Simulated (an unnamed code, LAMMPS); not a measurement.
# How settings change the result for glassy 77SiO2-12Na2O-12MgO (mol %) (75 atoms), part 2 of 3

One fixed geometry of glassy 77SiO2-12Na2O-12MgO (mol %) (75 atoms) is solved on a ladder of settings. A setting counts as converged where the r.m.s. difference of forces stays under 1 % of the r.m.s. force.

unnamed code; Kohn-Sham DFT, PBE, PAW (set soft_2), plane waves.

The cell: 20 Si, 6 Na, 3 Mg and 46 O. The quench rate of 200 K/ps is many orders above laboratory rates. The network of bonds at the start is that of the classical potential that made the cell. Only the Γ point is sampled in the main run, in a cell whose shortest periodic width is 10 Å.

So far. Step 4 (Cutoff 500 eV): Forces differ from the reference by 0.51 meV/Å r.m.s., 0.057 % of their size, well within a tolerance of 1 %; the energy by -3.4 meV/atom.

## 5. Support functions low

With localised support functions most steps grow linearly with size, though the diagonalisation grows faster unless the density matrix is cut; this run measures error and cost at this size.

This step: Kohn-Sham DFT, PBE, PAW (set soft_2), localised support functions (low) (unnamed code).

input.yaml

```yaml
crystal:
  lattice:
    - [10.02923, 0.0, 0.0]
    - [0.0, 10.02923, 0.0]
    - [0.0, 0.0, 10.02923]
  atoms:
    [... the 75 atom lines of step 3 ...]
kpoints:
  mp_grid: { grid: [1, 1, 1] }
hamiltonian:
  xc: pbe
scf:
  occupations: { method: fixed }
  eigensolver: { kind: { support_functions: { accuracy: low } } }
  max_iter: 150
output:
  forces: true
  stress: true
  populations: true
  dos:
    method: { smearing: { sigma: 0.1 } }
    de: 0.1
    projected: { site_lists: { Mg: [Mg], Na: [Na], O: [O], Si: [Si] } }
  eigenvalues: true
```

Launch:

```console
> dft run input.yaml --threads 4 --pin off --max-ram 8192MiB --backend cpu --events-out ev --progress --plain --runs-dir out
```

Numbers of over 12 decimals in the logs are rounded to 6 here.

The log of the run:

```text
Warning: scf.eigensolver.kind.support_functions: disabling space-group detection — the functions' gradient is summed over unrotated k-points, so no spatial operation reduces the k-mesh or symmetrises the density; time reversal is kept, so that k and −k are solved as one point where they differ and the mesh holds both, and exact exchange and, on two spinor components, a DFT+U term hold to it where the run has them: [...]
settings of this run that can trade accuracy for cost: scf.eigensolver.kind.support_functions; scf.eigensolver.kind.support_functions.accuracy: low [...]
[...]
Crystal: 75 atoms, lattice volume = 1008.795 Å³
Basis set: ecut = 420 eV, 19597 PW (Γ), exchange–correlation on 144×144×144 points (8 copies of the dense FFT grid, shifted against one another)
Bands: 264, of which v1, the nominal top of the filled ones, is band 220 counted from 1 (219 counted from 0)
Symmetry: 1 space group operations
k-points: 1
[...]
SCF iter   1: F=—  HF=-53585.954572 eV  |F-HF|=—  |Δ(HF+E_count)|=         —  Δρ=1.10e-1  dr2=1.31e2  ethr=1.00e-1
[...]
SCF iter  11: F=—  HF=-53585.938515 eV  |F-HF|=—  |Δ(HF+E_count)|=   5.47e-3  Δρ=6.62e-5  dr2=4.39e-5  ethr=4.74e-8  κ⁻¹=1.2e-5(r=7)
SCF iter  12: F=-53585.940394 eV  HF=-53585.940399 eV  |F-HF|=4.62e-6  |Δ(HF+E_count)|=   1.88e-3  Δρ=3.57e-5  dr2=1.14e-5  ethr=9.98e-9
SCF 1 converged in 12 iterations: F = -53585.962764 eV  dr2 = 1.14e-5
[...]
output.dos: on the support functions the solved levels are converged up to 7.203 eV from the Fermi level, so that the curves end at 6.633 eV, below the run's highest bands: a larger scf.n_extra_bands or scf.max_iter (beside forces or a stress its default or more) can extend them
SCF converged after 12 iterations
Stability not checked: this state was not tested for a lower state beside it, because the mixer in use, unlike msr1, does not test its closes by its own steps (another_mixer; see scf.mixing.algorithm and scf.lower_state_search)
Free energy (F): -53585.962764 eV
[...]
Internal energy: -53585.962764 eV  (E = F + TS)
E sigma→0 (E₀):  -53585.962764 eV
Fermi energy:    4.195491 eV
[...]
Σ components = -53585.962764   (vs F -53585.962764, Δ=0.00e0)
--- Forces (eV/Å), atoms counted from 1 ---
  atom   1  Si     1.23264029    -0.58546683    -0.21149956
  atom   2  Si     0.64503864    -0.21181131    -0.13876809
  atom   3  Si    -0.49525282    -0.01276792    -1.08718706
  atom   4  Si    -0.55306392    -1.81457512    -0.21268876
[...]
atom  75  O      0.41521605     0.25358996    -0.69297795
  max |Σ_I F_I| component: 5.11e-3 eV/Å
--- Stress (GPa, compression-positive) ---
        7.390392       1.789482      -1.066269
        1.789485       4.361688      -2.028466
       -1.066272      -2.028470       4.633931
  P = ⅓ Tr σ = 5.4620 GPa (54.620 kbar)
--- Band table (eV) ---
[...]
--- Löwdin populations: 75 sites ---
  site symbol       q [e]
     0     Si      2.2993
     1     Si      2.2812
     2     Si      2.2511
[...]
74      O      6.7959
  spilling = 0.011360 (of n_electrons = 440.000000)
[...]
```

The job ended after 86 s (4 threads of Arm Neoverse V2, shared host; peak memory 2.2 GiB; 5.6 min of CPU time).

The program notes that the band table was not solved further than the SCF left it and it switched symmetry off.

Keys that differ from the reference: support_functions.accuracy = "low" and scf.max_iter = 150.

Forces differ from the reference by 0.62 meV/Å r.m.s., 0.069 % of their size, well within a tolerance of 1 %; the energy by -5.0 meV/atom. It took 86 s and 12 cycles; the reference's time can't be set against it, since the two runs asked for unlike analyses.

## 6. Functional PBE0

PBE0 mixes in a quarter of exact exchange at all ranges.

This step: Kohn-Sham DFT, PBE0, PAW (set soft_2), plane waves (unnamed code).

input.yaml, the sections that differ from step 5:

```yaml
hamiltonian:
  xc: pbe0
scf:
  occupations: { method: fixed }
output:
  forces: true
  stress: true
  populations: true
  dos:
    method: { smearing: { sigma: 0.15 } }
    de: 0.1
    projected: { site_lists: { Mg: [Mg], Na: [Na], O: [O], Si: [Si] } }
  eigenvalues: true
# crystal, kpoints: as in step 5
```

The log of the run:

```text
Warning: output.stress: scf.convergence.dr2_threshold = 1e-7 eV (the SCF's general default) is looser than the 1.6e-9 eV advised for a printed stress (1e-10 eV for each atom of the cell: 75, of which 16 are counted). What an SCF threshold leaves in a stress goes as its square root, and in the free energy as the threshold itself, and one threshold admits the most on a small cell: [...]
Warning: output.stress: scf.exx.energy_threshold = 1e-6 eV is looser than the 1.6e-7 eV advised for a stress under a hybrid functional (1e-8 eV for each atom of the cell: 75, of which 16 are counted). Every SCF of the exchange loop can meet its threshold on dr2 while the loop round them stops early: [...]
[...]
davidson cushion auto → on  (no smearing: the cushion is to keep the highest requested band from converging to the state above it; pin scf.eigensolver.cushion to override)
Crystal: 75 atoms, lattice volume = 1008.795 Å³
Basis set: ecut = 420 eV, 19597 PW (Γ), exchange–correlation on 144×144×144 points (8 copies of the dense FFT grid, shifted against one another)
Bands: 295, of which v1, the nominal top of the filled ones, is band 220 counted from 1 (219 counted from 0)
Symmetry: 1 space group operations
[...]
k-points: 1
[...]
SCF iter   1: F=—  HF=-53585.566441 eV  |F-HF|=—  |Δ(HF+E_count)|=         —  Δρ=1.92e-3  dr2=4.26e-2  ethr=1.77e-3  ⟨swp⟩=11.0  Hψ=1604  notcnv=0
[...]
SCF iter   4: F=-53585.585406 eV  HF=-53585.585221 eV  |F-HF|=1.85e-4  |Δ(HF+E_count)|=   1.86e-3  Δρ=2.53e-4  dr2=3.93e-4  ethr=4.10e-7  ⟨swp⟩=4.0  Hψ=804  notcnv=0
SCF 1 stopped early in 4 iterations: F = -53585.585406 eV  dr2 = 3.93e-4
[...]
Frozen-core exchange: fock
SCF iter   1: F=—  HF=-53602.400502 eV  |F-HF|=—  |Δ(HF+E_count)|=         —  Δρ=6.62e-3  dr2=3.64e-1  ethr=8.92e-7  ⟨swp⟩=10.0  Hψ=1688  notcnv=0
[...]
iter 7 solved again at ethr=1.16e-9 eV; its pass at ethr=3.98e-8 eV (dr2=5.12e-6 eV) is discarded
SCF iter   7: F=-53602.425245 eV  HF=-53602.425249 eV  |F-HF|=4.06e-6  |Δ(HF+E_count)|=   5.39e-5  Δρ=2.67e-5  dr2=1.20e-5  ethr=1.16e-9  ⟨swp⟩=3.0  Hψ=1404  notcnv=0
SCF 2 stopped early in 7 iterations: F = -53602.425245 eV  dr2 = 1.20e-5
  Residual-converged pass: ⟨swp⟩=3.0  Hψ=771  notcnv=0  max |occ|·‖R‖ = 4.6e-6 eV (tolerance 6.7e-6 eV)  dr2=1.20e-5  dr2_onsite=2.83e-7  max |Δocc| = 0.0e0
hybrid outer 1: dexx = +1.789e-1 eV, tail = 1.95e-4 eV
Frozen-core exchange: fock
SCF iter   1: F=—  HF=-53602.423825 eV  |F-HF|=—  |Δ(HF+E_count)|=         —  Δρ=3.64e-5  dr2=1.02e-5  ethr=2.21e-7  ⟨swp⟩=6.0  Hψ=764  notcnv=0
[...]
SCF iter   5: F=-53602.423826 eV  HF=-53602.423826 eV  |F-HF|=3.93e-10  |Δ(HF+E_count)|=   3.35e-9  Δρ=3.80e-7  dr2=4.16e-9  ethr=6.06e-12 (applied; sched 2.38e-12)  ⟨swp⟩=3.0  Hψ=652  notcnv=0
SCF 3 converged in 5 iterations: F = -53602.423826 eV  dr2 = 4.16e-9
[...]
hybrid outer 2: dexx = +2.726e-6 eV, tail = 3.89e-8 eV, Δε = 1.97e-3 eV (about 3.23e-5 eV left of the loop's levels), ΔF = 4.46e-3 eV/Å (tail 3.53e-4)
hybrid SCF converged: 2 outer / 12 inner (+4 warm-up), last move |dexx| = 2.73e-6 eV, tail = 3.89e-8 eV
[...]
Free energy (F): -53602.423826 eV
Frozen-core exchange: fock
[...]
Internal energy: -53602.423826 eV  (E = F + TS)
E sigma→0 (E₀):  -53602.423826 eV
Fermi energy:    2.594820 eV
[...]
Σ components = -53602.423826   (vs F -53602.423826, Δ=0.00e0)
--- Forces (eV/Å), atoms counted from 1 ---
  atom   1  Si     1.23610468    -0.55852919    -0.13616012
  atom   2  Si     0.69232632    -0.16274404    -0.05003750
  atom   3  Si    -0.59487234    -0.06170282    -1.05475813
  atom   4  Si    -0.58789113    -1.98847949    -0.28527322
[...]
atom  75  O      0.26885258     0.31253653    -0.52478339
  max |Σ_I F_I| component: 2.69e-4 eV/Å
--- Stress (GPa, compression-positive) ---
        3.031887       1.956778      -1.251275
        1.956784      -0.316991      -2.078200
       -1.251277      -2.078204      -0.024106
  P = ⅓ Tr σ = 0.8969 GPa (8.969 kbar)
--- Band table (eV) ---
[...]
--- Löwdin populations: 75 sites ---
  site symbol       q [e]
     0     Si      2.2363
     1     Si      2.2167
     2     Si      2.1862
[...]
74      O      6.8260
  spilling = 0.011430 (of n_electrons = 440.000000)
```

Run time: 2.2 min. Hardware: 4 threads; peak memory 2.6 GiB; 8.3 min of CPU time.

The program notes that the exchange threshold is loose for the stress and the SCF threshold is loose for the stress.

Forces differ from the reference by 177 meV/Å r.m.s., 20 % of their size; the pressure by -4.6 GPa and the gap by +2.4 eV. It took 2.2 min and 16 cycles; the reference's time can't be set against it, since the two runs asked for unlike analyses.

## 7. K-mesh 2×2×2

A denser mesh tests the sampling of the Brillouin zone.

This step: Kohn-Sham DFT, PBE, PAW (set soft_2), plane waves (unnamed code).

Changes to input.yaml since step 6:

```diff
@@ -8,5 +8,5 @@
 kpoints:
-  mp_grid: { grid: [1, 1, 1] }
+  mp_grid: { grid: [2, 2, 2] }
 hamiltonian:
-  xc: pbe0
+  xc: pbe
 scf:
@@ -16,3 +16,3 @@
   stress: true
-  populations: true
+  populations: intrinsic
   dos:
```

The log of the run:

```text
[...]
Crystal: 75 atoms, lattice volume = 1008.795 Å³
Basis set: ecut = 420 eV, 19597 PW (Γ), exchange–correlation on 144×144×144 points (8 copies of the dense FFT grid, shifted against one another)
Bands: 295, of which v1, the nominal top of the filled ones, is band 220 counted from 1 (219 counted from 0)
Symmetry: 1 space group operations
[...]
k-points: 8
[...]
SCF iter   1: F=—  HF=-53585.693876 eV  |F-HF|=—  |Δ(HF+E_count)|=         —  Δρ=1.95e-3  dr2=4.23e-2  ethr=1.77e-3  ⟨swp⟩=4.0  Hψ=8954  notcnv=0  defer=577
[...]
SCF iter   8: F=—  HF=-53585.697949 eV  |F-HF|=—  |Δ(HF+E_count)|=   6.96e-7  Δρ=4.15e-6  dr2=1.55e-7  ethr=1.69e-10  ⟨swp⟩=2.0  Hψ=3467  notcnv=0  defer=561
SCF iter   9: F=-53585.697949 eV  HF=-53585.697949 eV  |F-HF|=8.59e-9  |Δ(HF+E_count)|=   5.15e-8  Δρ=1.55e-6  dr2=2.22e-8  ethr=2.27e-11  ⟨swp⟩=17.2  Hψ=14655  notcnv=0
SCF 1 converged in 9 iterations: F = -53585.697949 eV  dr2 = 2.22e-8
[...]
SCF converged after 9 iterations
Free energy (F): -53585.697949 eV
[...]
Internal energy: -53585.697949 eV  (E = F + TS)
E sigma→0 (E₀):  -53585.697949 eV
Fermi energy:    4.186944 eV
[...]
Σ components = -53585.697949   (vs F -53585.697949, Δ=0.00e0)
--- Forces (eV/Å), atoms counted from 1 ---
  atom   1  Si     1.23318530    -0.58551894    -0.20916107
  atom   2  Si     0.64831959    -0.21693167    -0.14113813
  atom   3  Si    -0.48897805    -0.01148327    -1.09132211
  atom   4  Si    -0.55547938    -1.81429554    -0.21025499
[...]
atom  75  O      0.41929043     0.24918441    -0.69166549
  max |Σ_I F_I| component: 6.08e-5 eV/Å
--- Stress (GPa, compression-positive) ---
        7.393856       1.790373      -1.065927
        1.790377       4.360512      -2.026211
       -1.065928      -2.026213       4.628266
  P = ⅓ Tr σ = 5.4609 GPa (54.609 kbar)
--- Band table (eV; the first three rows and the last of 8) ---
[...]
--- intrinsic populations: 75 sites ---
  site symbol       q [e]
     0     Si      2.3150
     1     Si      2.2993
     2     Si      2.2666
[...]
74      O      6.8917
  spilling = 0.000000 (of n_electrons = 440.000000)
```

Elapsed: 81 s, on 4 threads; peak memory 5.8 GiB; 5.3 min of CPU time.

Forces differ from the reference by 5.1 meV/Å r.m.s., 0.57 % of their size, within a tolerance of 1 %; the energy by -1.5 meV/atom and the gap by +0.0084 eV. It took 81 s and 9 cycles; the reference's time can't be set against it, since the two runs asked for unlike analyses.

## 8. Another try, on a changed input

The input is spoilt on purpose; the run shows how that looks.

This step: Kohn-Sham DFT, PBE, PAW (set soft_2), localised support functions (medium) (unnamed code).

input.yaml, the sections that differ from step 7:

```yaml
kpoints:
  mp_grid: { grid: [1, 1, 1] }
scf:
  occupations: { method: fixed }
  eigensolver: { kind: { support_functions: { accuracy: medium, spacing: 0.45 } } }
  max_iter: 75
output:
  forces: true
# crystal, hamiltonian: as in step 7
```

The log of the run:

```text
[...]
Warning: basis.ecutwfc = 464 eV, auto-derived: no grid that the accuracy of the support functions lays serves the files at the lower one that their records recommend; a deck with other species or settings can derive another value
[...]
Crystal: 75 atoms, lattice volume = 1008.795 Å³
Basis set: ecut = 464 eV, 22983 PW (Γ), exchange–correlation on 144×144×144 points (8 copies of the dense FFT grid, shifted against one another)
Bands: 264, of which v1, the nominal top of the filled ones, is band 220 counted from 1 (219 counted from 0)
Symmetry: 1 space group operations
k-points: 1
[...]
SCF iter   1: F=—  HF=-53407.661816 eV  |F-HF|=—  |Δ(HF+E_count)|=         —  Δρ=9.75e-2  dr2=8.47e1  ethr=1.00e-1
[...]
SCF iter  13: F=-53447.236236 eV  HF=-53447.236236 eV  |F-HF|=1.27e-8  |Δ(HF+E_count)|=   6.88e-7  Δρ=4.59e-6  dr2=5.49e-7  ethr=5.52e-10
SCF 1 converged in 13 iterations: F = -53447.250210 eV  dr2 = 5.49e-7
[...]
SCF converged after 13 iterations
[...]
Free energy (F): -53447.250210 eV
[...]
Internal energy: -53447.250210 eV  (E = F + TS)
E sigma→0 (E₀):  -53447.250210 eV
Fermi energy:    4.492960 eV
[...]
--- Forces (eV/Å), atoms counted from 1 ---
  atom   1  Si     1.06157139    -0.32482855    -0.06804568
  atom   2  Si     0.67027375    -0.14040342     0.30750360
  atom   3  Si    -0.63098402     0.06790361    -0.73184589
  atom   4  Si    -0.44201847    -1.88477104    -0.28322673
  atom   5  Si    -2.26344629     0.47373735    -0.53421277
  atom   6  Si    -0.07480523     0.60208599     0.01017992
  atom   7  Si     2.43776783    -0.34285516    -1.03687255
  atom   8  Si     0.50315677     0.59947744     0.54030188
  atom   9  Si    -1.28336436    -2.09971545    -0.55177941
  atom  10  Si     0.43055461    -0.83909078    -0.43470790
  atom  11  Si    -0.66760470     0.51300293     0.50820442
  atom  12  Si    -0.90789984    -1.30374612     0.71749420
  atom  13  Si     0.16622734     0.10851345    -0.03751620
  atom  14  Si     0.34858285    -0.50398932     1.44440334
[...]
atom  74  O     -4.60540332     1.48177677     3.61598290
  atom  75  O     -0.22295556     5.44117667    -4.61857012
  max |Σ_I F_I| component: 2.12e1 eV/Å
--- Band table (eV) ---
[...]
guard bands above this table: 36 of the run's 264 bands (output.publish_guard_bands: true publishes all)
[...]
```

It took 35 s on 4 threads; peak memory 1.5 GiB.

The program notes that the forces don't sum to zero within tolerance and the grid leaves an egg-box force.

The SCF closed, but on a changed input, so its numbers are not taken as the system's.

The fault in the input: a grid far too coarse (support_functions.accuracy = "medium" and support_functions.spacing = 0.45). The fix is to leave the spacing at the level's default.

How far it lies from the reference, the plane-wave single point:

| Quantity | Value |
| --- | --- |
| r.m.s. difference of force components | 3148 meV/Å |
| longest difference of force vectors | 9258 meV/Å |
| force difference over r.m.s. force | 353 % |
| energy difference | 1845 meV/atom |
| gap difference | -0.5008 eV |

## 9. Other settings

Changed here: hamiltonian.pseudopotentials.kind = "nc", scf.mixing.algorithm = "broyden" and scf.mixing.beta = 0.05.

This step: Kohn-Sham DFT, PBE, norm-conserving pseudopotentials, plane waves (unnamed code).

input.yaml, the sections that differ from step 8:

```yaml
hamiltonian:
  xc: pbe
  pseudopotentials: { kind: nc }
scf:
  occupations: { method: fixed }
  mixing: { algorithm: broyden, beta: 0.05 }
output:
  forces: true
  stress: true
  populations: true
  dos:
    method: { smearing: { sigma: 0.1 } }
    de: 0.1
    projected: { site_lists: { Mg: [Mg], Na: [Na], O: [O], Si: [Si] } }
  eigenvalues: true
# crystal, kpoints: as in step 8
```

The log of the run:

```text
[...]
Crystal: 75 atoms, lattice volume = 1008.795 Å³
Basis set: ecut = 1240 eV, 100137 PW (Γ), exchange–correlation on 240×240×240 points (8 copies of the dense FFT grid, shifted against one another)
Bands: 295, of which v1, the nominal top of the filled ones, is band 220 counted from 1 (219 counted from 0)
Symmetry: 1 space group operations
[...]
k-points: 1
[...]
SCF iter   1: F=—  HF=-36096.587909 eV  |F-HF|=—  |Δ(HF+E_count)|=         —  Δρ=1.22e-1  dr2=1.40e2  ethr=3.10e-3  ⟨swp⟩=5.0  Hψ=1136  notcnv=0  defer=73
[...]
SCF iter  23: F=—  HF=-36046.883624 eV  |F-HF|=—  |Δ(HF+E_count)|=   4.04e-8  Δρ=5.05e-6  dr2=1.30e-7  ethr=5.39e-11  ⟨swp⟩=2.0  Hψ=447  notcnv=0  defer=70  κ⁻¹=3.9e-5(r=8)
SCF iter  24: F=-36046.883624 eV  HF=-36046.883624 eV  |F-HF|=5.84e-8  |Δ(HF+E_count)|=   4.00e-8  Δρ=3.87e-6  dr2=9.31e-8  ethr=2.27e-11  ⟨swp⟩=20.0  Hψ=2029  notcnv=0
SCF 1 converged in 24 iterations: F = -36046.883624 eV  dr2 = 9.31e-8
SCF converged after 24 iterations
[...]
Free energy (F): -36046.883624 eV
[...]
Internal energy: -36046.883624 eV  (E = F + TS)
E sigma→0 (E₀):  -36046.883624 eV
Fermi energy:    4.166989 eV
[...]
Σ components = -36046.883624   (vs F -36046.883624, Δ=0.00e0)
--- Forces (eV/Å), atoms counted from 1 ---
  atom   1  Si     1.23532970    -0.59712877    -0.21833485
  atom   2  Si     0.64685706    -0.23731261    -0.15727612
  atom   3  Si    -0.47642431    -0.01796311    -1.08329744
  atom   4  Si    -0.54709543    -1.79565276    -0.19818629
[...]
atom  75  O      0.42502768     0.24208270    -0.67782578
  max |Σ_I F_I| component: 2.48e-4 eV/Å
--- Stress (GPa, compression-positive) ---
        7.475869       1.789205      -1.063956
        1.789205       4.442661      -2.034080
       -1.063956      -2.034080       4.704215
  P = ⅓ Tr σ = 5.5409 GPa (55.409 kbar)
--- Band table (eV) ---
[...]
--- Löwdin populations: 75 sites ---
  site symbol       q [e]
     0     Si      2.2553
     1     Si      2.2387
     2     Si      2.2075
[...]
74      O      6.8254
  spilling = 0.010751 (of n_electrons = 440.000000)
```

Wall time 64 s (4 threads); peak memory 4 GiB.

Forces differ from the reference by 13 meV/Å r.m.s., 1.4 % of their size; the pressure by +0.091 GPa and the gap by +0.0079 eV. It took 64 s and 24 cycles; the reference's time can't be set against it, since the two runs asked for unlike analyses.

## 10. The ladder side by side

Differences are against the plane-wave reference (Kohn-Sham DFT, PBE, PAW (set soft_2), plane waves), whose r.m.s. force component is 0.892 eV/Å. Energies are set beside the reference only for runs with its functional, potentials and electron count. The program adds a Pulay correction for the finite basis to its stress, so pressure follows the cutoff otherwise than in a code without one. Times are for 4 threads of Arm Neoverse V2, shared host. The reference's time includes grids, which some other runs skip.

```tsv
run	Δ force, r.m.s. (meV/Å)	share of r.m.s. force (%)	Δ energy (meV/atom)	Δ pressure (GPa)	Δ gap (eV)	cycles	time	host memory (GiB)
reference	-	-	-	-	-	9	10 s	1.2
cutoff 500 eV	0.51	0.0572	-3.36	0.0168	9.0e-4	9	12 s	1.4
support functions low	0.617	0.0692	-4.99	0.0126	8.0e-4	12	86 s	2.2
functional PBE0	177	19.9	-	-4.55	2.37	16	2.2 min	2.6
k-mesh 2×2×2	5.10	0.572	-1.46	0.0115	0.0084	9	81 s	5.8
hamiltonian.pseudopotentials.kind = "nc", scf.mixing.algorithm = "broyden" and scf.mixing.beta = 0.05	12.7	1.43	-	0.0915	0.0079	24	64 s	4.0
```

(Part 2 of 3 ends here.)

[Logs are printed without paths, hosts, clocks, repeated set-up lines and the standing remarks that a program may print on its own settings, such as how far it seeks lower states.]

[Hosts, paths, dates, database ids (printed as entryN), source tags and the programs' standing remarks are cut or masked in the printed files.]
